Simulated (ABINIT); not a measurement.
Entries from a set of simulations; values are calculated unless marked as measured.

**MgInH3 (Pm-3m): zone-centre phonons**

Symmetry: Pm-3m, No. 221, cubic system. Conventional cell: a = 3.857 Å, b = 3.857 Å, c = 3.857 Å, α = 90.00°, β = 90.00°, γ = 90.00°. In has 12 H at 2.73 Å nearest. Nearest to Mg lie 6 H at 1.93 Å. H has 2 Mg at 1.93 Å nearest. Farther neighbours are not listed.

```yaml
method: DFT LDA, scalar-relativistic, plane waves, HGH norm-conserving pseudopotentials
program: ABINIT 10.8.3
settings_of_one_run: cutoff 35 Ha, 6×6×6 k-mesh, nonlocal form Legendre, Gaussian occupations, smearing width 0.01 Ha, q point (0, 0, 0), tolvrs 1.00e-10
notes: The structure was built from a prototype and need not be the compound’s stable phase. The program’s warnings: Pseudopotential file pspxc: 1, not equal TO input ixc: 7 
. These are harmonic frequencies at zero temperature: anharmonic shifts and linewidths and thermal expansion are left out. The HGH files keep few electrons and have no core correction, which is cheap but rough for In and Mg. In a metal the frequencies hang on the k mesh and the smearing, most of all near Kohn anomalies.
space_group_after_relaxation: Pm-3m
volume_per_atom: 11.5 Å³
highest_optical_zone_centre_mode_no_lo_to_term: 1295 cm⁻¹
lowest_optical_zone_centre_mode: -227.4 cm⁻¹
imaginary_optical_modes_at_the_zone_centre_no_q_mesh_in_this_session: yes
```

At the LDA level the optical modes of MgInH3 (Pm-3m) at the zone centre run from 227i to 1295 cm⁻¹, so the structure is a saddle point, with 3 modes beyond 10i cm⁻¹ there. The base run prints -0.53 GPa, mostly the error of a finite basis; the relaxation, with a smoothed and higher cutoff, had brought the cell to rest.

Measured cost of this study's runs, whether or not they are used above (ABINIT, LDA, MgInH3, 5 atoms), on shared hosts:

| run | k-mesh | cutoff | hardware | runs | wall time |
| --- | --- | --- | --- | --- | --- |
| single point | 4×4×4 | 35 Ha | 4 MPI ranks of Arm Neoverse V1 | 1 | 4.1 s |
| relax cell and atoms | 4×4×4 | 35 Ha | 4 MPI ranks of Arm Neoverse V1 | 2 | 4.8 to 19 s each |
| relax cell and atoms | 6×6×6 | 43 Ha | 4 MPI ranks of Arm Neoverse V1 | 1 | 19 s |
| single point | 6×6×6 | 35 Ha | 4 MPI ranks of Arm Neoverse V1 | 1 | 6.1 s |
| zone-centre linear response | 6×6×6 | 35 Ha | 4 MPI ranks of Arm Neoverse V1 | 1 | 34 s |
| zone-centre analysis | 6×6×6 | 35 Ha | 1 thread of Arm Neoverse V1 | 2 | 0.52 s each |

Each time is that of one step. Some steps read the files of earlier runs, which need not all be listed here.

[Host names and launcher messages were left out of these logs when they were recorded.]

[Logs are printed without paths, hosts, clocks, repeated set-up lines and the standing remarks that a program may print on its own settings, such as how far it seeks lower states.]

[Hosts, paths, dates, database ids (printed as entryN), source tags and the programs' standing remarks are cut or masked in the printed files.]
